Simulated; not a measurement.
# Thickness series of a Cd/SiC/TaN junction, part 7 of 7

Wanted: T(E), the conductance and its decay constant for Cd/SiC/TaN. The lower electrode is Cd hcp(0001), the upper one TaN rock salt(111); the barrier is SiC zinc blende(111) (whole bilayers). In the first transport cell, after relaxation, the nearest pair of electrode and barrier is Cd–C at 2.25 Å, along the normal, at the lower face and Ta–Si at 2.99 Å, at a slant, at the upper one. All share a net of side 3.097 Å, which strains the lower electrode by +2.2 %, the upper one by -0.9 % and the barrier by +0.0 %, against typed lattice constants near PBE's. The first steps treat the bulk electrodes alone.

PBE DFT, plane waves, PAW files (the session's first sound run).

So far, transmission at the Fermi level (a spin, zone mean): step 5 (the open system: T(E)) 0.0684; step 8 (34 atoms, atomic planes in the barrier 8, gap between the …) 0.0485; step 9 (36 atoms, atomic planes in the barrier 10, gap between the …) 0.0253; step 10 (38 atoms, atomic planes in the barrier 12, gap between the …) 0.00647; step 13 (cutoff 550 eV) 0.0683. Also channels of the lower lead: step 5 0.743; step 7 (conductance, 32 atoms) 0.746; step 13 0.743.

## Step 14: A check of the settings, 30 atoms

This step: PBE DFT, plane waves, PAW files; ballistic transmission by layer matching between semi-infinite leads; changed: scf.occupations.method = "cold", scf.occupations.width = 0.05, scf.mixing.preconditioner = "none".

System of this step: Cd/SiC/TaN. The cell holds 30 atoms: 11 Cd, 2 C, 2 Si, 8 Ta and 7 N. Its edges and angles: a = 3.097 Å, b = 3.097 Å, c = 68.130 Å, α = 90.0°, β = 90.0°, γ = 120.0°. Regions: left electrode, 11 atoms (11 Cd); barrier, 4 atoms (2 C and 2 Si); right electrode, 15 atoms (8 Ta and 7 N). Vacuum lies along c.

This run repeats an earlier one, its twin (the conductance run, 4 atomic planes between the electrodes), with three settings changed (scf.occupations.method, scf.occupations.width, scf.mixing.preconditioner; files written aside). It is meant to test how much rests on the smearing and whether the numerical route changes the result or only the time. Where the input is shown as a difference, that is against the step before, not the twin.

Contents of input.yaml:

```yaml
crystal:
  lattice:
    - [3.097, 0.0, 0.0]
    - [-1.5485, 2.6820806755, 0.0]
    - [0.0, 0.0, 68.1304911774]
  atoms:
    - { symbol: Cd, position: [0.33333333, 0.66666667, 0.102744012] }
    - { symbol: Cd, position: [0.0, 0.0, 0.1448818693] }
    - { symbol: Cd, position: [0.33333333, 0.66666667, 0.1870197266] }
    - { symbol: Cd, position: [0.0, 0.0, 0.229157584] }
    - { symbol: Cd, position: [0.33333333, 0.66666667, 0.2712954413] }
    - { symbol: Cd, position: [0.0, 0.0, 0.3134332986] }
    - { symbol: Cd, position: [0.33333333, 0.66666667, 0.355571156] }
    - { symbol: Cd, position: [0.0, 0.0, 0.3977090133] }
    - { symbol: Cd, position: [0.33333333, 0.66666667, 0.4398468706] }
    - { symbol: Cd, position: [0.0, 0.0, 0.481984728] }
    - { symbol: Cd, position: [0.33333333, 0.66666667, 0.5181826933] }
    - { symbol: C, position: [0.33333333, 0.66666667, 0.5512243817] }
    - { symbol: Si, position: [0.66666667, 0.33333333, 0.559215412] }
    - { symbol: C, position: [0.66666667, 0.33333333, 0.587603899] }
    - { symbol: Si, position: [0.0, 0.0, 0.5976379015] }
    - { symbol: Ta, position: [0.33333333, 0.66666667, 0.6327568789] }
    - { symbol: "N", position: [0.66666667, 0.33333333, 0.6513196622] }
    - { symbol: Ta, position: [0.0, 0.0, 0.6702378411] }
    - { symbol: "N", position: [0.33333333, 0.66666667, 0.68915602] }
    - { symbol: Ta, position: [0.66666667, 0.33333333, 0.7080741989] }
    - { symbol: "N", position: [0.0, 0.0, 0.7269923778] }
    - { symbol: Ta, position: [0.33333333, 0.66666667, 0.7459105567] }
    - { symbol: "N", position: [0.66666667, 0.33333333, 0.7648287356] }
    - { symbol: Ta, position: [0.0, 0.0, 0.7837469146] }
    - { symbol: "N", position: [0.33333333, 0.66666667, 0.8026650935] }
    - { symbol: Ta, position: [0.66666667, 0.33333333, 0.8215832724] }
    - { symbol: "N", position: [0.0, 0.0, 0.8405014513] }
    - { symbol: Ta, position: [0.33333333, 0.66666667, 0.8594196302] }
    - { symbol: "N", position: [0.66666667, 0.33333333, 0.8783378091] }
    - { symbol: Ta, position: [0.0, 0.0, 0.897255988] }
kpoints:
  mp_grid: { grid: [12, 12, 1] }
scf:
  occupations: { method: cold, width: 0.05 }
  max_iter: 150
  mixing: { preconditioner: none }
hamiltonian:
  xc: pbe
output:
  transmission:
    kmesh: [30, 30]
    e_range: [-0.26, 0.27]
    de: 0.0375
    leads: [[4, 6], [22, 24]]
```

On the command line:

```sh
$ dft run input.yaml --threads 4 --pin off --max-ram 10240MiB --backend cpu --events-out ev --progress --plain --runs-dir out
```

Numbers of over 12 decimals in the logs are rounded to 6 here.

The program printed:

```text
[...]
Crystal: 30 atoms, lattice volume = 565.919 Å³
Basis set: ecut = 420 eV, 10991 PW (Γ)
Bands: 225, of which v1, the nominal top of the filled ones, is band 188 counted from 1 (187 counted from 0)
Symmetry: 6 space group operations
[...]
k-points: 19 of 144 (time reversal used)
[...]
SCF iter   1: F=—  HF=-174729.680938 eV  |F-HF|=—  |Δ(HF+E_count)|=         —  Δρ=1.61e-2  dr2=8.77e2  ethr=1.77e-3  ⟨swp⟩=7.1  Hψ=16211  notcnv=0  defer=193
[...]
SCF iter  63: F=-174727.645610 eV  HF=-174727.645610 eV  |F-HF|=1.11e-8  |Δ(HF+E_count)|=  4.66e-10  S|Δr|=    0.00e0  Δρ=1.01e-6  dr2=1.51e-8  ethr=2.67e-11  ⟨swp⟩=1.1  Hψ=8165  notcnv=0
SCF 1 converged in 63 iterations: F = -174727.645610 eV  dr2 = 1.51e-8
[...]
transmission: 498 of 4914 steps passed
transmission: 984 of 4914 steps passed
[...]
transmission: 4914 of 4914 steps passed
SCF converged after 63 iterations
Stability not checked: this state was not tested for a lower state beside it, because cold or Methfessel-Paxton smearing, or corrected tetrahedra, fill the levels in a way that the test cannot read (fill_not_monotonic; see scf.lower_state_search)
Free energy (F): -174727.645610 eV
[...]
Internal energy: -174727.642687 eV  (E = F + TS)
E sigma→0 (E₀):  -174727.644636 eV
Entropy (-TS):   -0.002923 eV (-0.097 meV/atom)
Fermi energy:    12.352225 eV
[...]
--- Band table (eV; the first three rows and the last of 19) ---
  k-point 0: bands = [... 184 lower, 11.0732, 11.1782, 11.3437, 11.3437, 11.4667, 11.6598, 11.6598, 11.8095, ... 33 higher]
  k-point 1: bands = [... 184 lower, 11.0695, 11.1314, 11.3491, 11.4411, 11.5103, 11.5892, 11.6784, 11.8129, ... 33 higher]
  k-point 2: bands = [... 184 lower, 11.2330, 11.2633, 11.4040, 11.5615, 11.7434, 11.8965, 12.0416, 12.1194, ... 33 higher]
  k-point 18: bands = [... 184 lower, 12.6102, 12.6260, 12.6605, 12.7671, 12.7992, 12.9362, 12.9536, 12.9767, ... 33 higher]
--- Transmission ---
  basis      : 73 plane waves across, 54 finite elements along
  points     : 91, standing for a mesh of 30 x 30
[...]
filled         : 89.5 meV over the level at which it is neutral
    channels       : 7.388889e-1 a spin
[...]
slowest decay  : 0.0230 /Å at (0.4000, 0.1333)
[...]
filled         : 17.0 meV over the level at which it is neutral
    channels       : 1.800000e0 a spin
[...]
slowest decay  : 0.0122 /Å at (0.3000, 0.1333)
  junction   : crystal 0 to crystal 1, 19.92 to 50.69 Å
    transmission   : 1.847350e-1 a spin
[...]
resistance     : 4.7853e-3 Ω µm² beyond half of each lead's own
```

The job ended after 24 min (4 threads of Arm Neoverse N1, shared host; peak memory 3.7 GiB).

This step gave:

* free energy: -174727.6456 eV
* Fermi energy: 12.35 eV
* transmission at the Fermi level (a spin, zone mean): 0.1847
* channels of the lower lead: 0.7389
* channels of the upper lead: 1.8
* potential step in the lower lead: 34 meV
* ballistic conductance of the lower lead: 7.07e14 S/m²
* potential step in the upper lead: 21.5 meV
* ballistic conductance of the upper lead: 1.68e15 S/m²
* junction conductance: 1.73e14 S/m²
* error estimates by source, in the log's order: 0.5, 0.3, 6.4, 27.8, 5.5 %
* resistance-area product beyond the leads: 0.004785 Ω um²

One spin. The transmission, zone mean by energy, zero at the Fermi level:

| energy (eV) | transmission, zone mean |
| --- | --- |
| -0.260 | 0.211 |
| -0.223 | 0.219 |
| -0.185 | 0.202 |
| -0.147 | 0.198 |
| -0.110 | 0.204 |
| -0.072 | 0.192 |
| -0.035 | 0.178 |
| 0.003 | 0.185 |
| 0.040 | 0.190 |
| 0.077 | 0.167 |
| 0.115 | 0.163 |
| 0.152 | 0.148 |
| 0.190 | 0.139 |
| 0.228 | 0.135 |
| 0.265 | 0.134 |

One spin. Table of open channels, zone mean by energy, zero at the Fermi level:

| energy (eV) | lower lead | upper lead |
| --- | --- | --- |
| -0.260 | 0.679 | 1.79 |
| -0.223 | 0.706 | 1.81 |
| -0.185 | 0.659 | 1.75 |
| -0.147 | 0.699 | 1.77 |
| -0.110 | 0.726 | 1.78 |
| -0.072 | 0.759 | 1.8 |
| -0.035 | 0.746 | 1.79 |
| 0.003 | 0.739 | 1.8 |
| 0.040 | 0.766 | 1.8 |
| 0.077 | 0.819 | 1.85 |
| 0.115 | 0.832 | 1.87 |
| 0.152 | 0.846 | 1.82 |
| 0.190 | 0.852 | 1.78 |
| 0.228 | 0.852 | 1.82 |
| 0.265 | 0.866 | 1.87 |

Transmission over k1 and k2. At 0.0025 eV from the Fermi level.

Ten even steps from '0' (0.000) to '9' (0.615), each cell a mean:
```
333031011101213135620232230075
220010000000010022350011120053
023000000000000003200002112000
120000013222311000011331101133
310000367655566530000232112113
320002578878888875200023230023
210001468878987787520001220002
020001458865665579753100020070
120001568975555557986520002066
422000578865555555688862002044
230000278865554445556886100012
334010037887555445556887500013
266030003678865555557986510011
019002000246886555556985410002
110002100003578677876886410001
332003221000368888988887520002
332121123100004677656777400001
232011113311000133433343100001
011021121100120000000000000022
112002010002110000000000000001
469003223105653122110010013023
235002233210153233001222210053
```
Columns: k1 (b1) from -0.5 to 0.467; rows upwards: k2 (b2) from -0.5 to 0.467.

The conductance is 1.7e14 S/m² against 1.7e14 S/m² in the twin: no change within 1 %, at 3.9 times the CPU time.

## Step 15: Results

| Property | Result |
| --- | --- |
| 1/G at 7.81 Å gap | 0.00577 Ω um² |
| 1/G at 17.9 Å gap | 0.198 Ω um² |
| decay constant β | 0.34 Å⁻¹ |

What this shows: A fit of ln G against d gives β = 0.34 Å⁻¹, and step by step the slopes are 0.32, 0.35, 0.29 and 0.43 Å⁻¹. They differ by more than a fifth, so the fit is an average; how much of this is a real bend and how much error of the runs wasn't traced. A transmission of 0.068 across 10 Å is too high for tunnelling deep in a gap, so the spacer works as a low barrier at best. The program's largest error estimate on these conductances is 64 %, from the leads' potential steps, in the run that gave 3.2e13 S/m². No spin-orbit coupling, phonons, disorder or image charges enter; the interfaces are ordered, one cell wide and lattice-matched by strain. Semilocal gaps are too small, which can bring a band edge of the barrier nearer to the Fermi level than it is.

[Logs are printed without paths, hosts, clocks, repeated set-up lines and the standing remarks that a program may print on its own settings, such as how far it seeks lower states.]

[Hosts, paths, dates, database ids (printed as entryN), source tags and the programs' standing remarks are cut or masked in the printed files.]
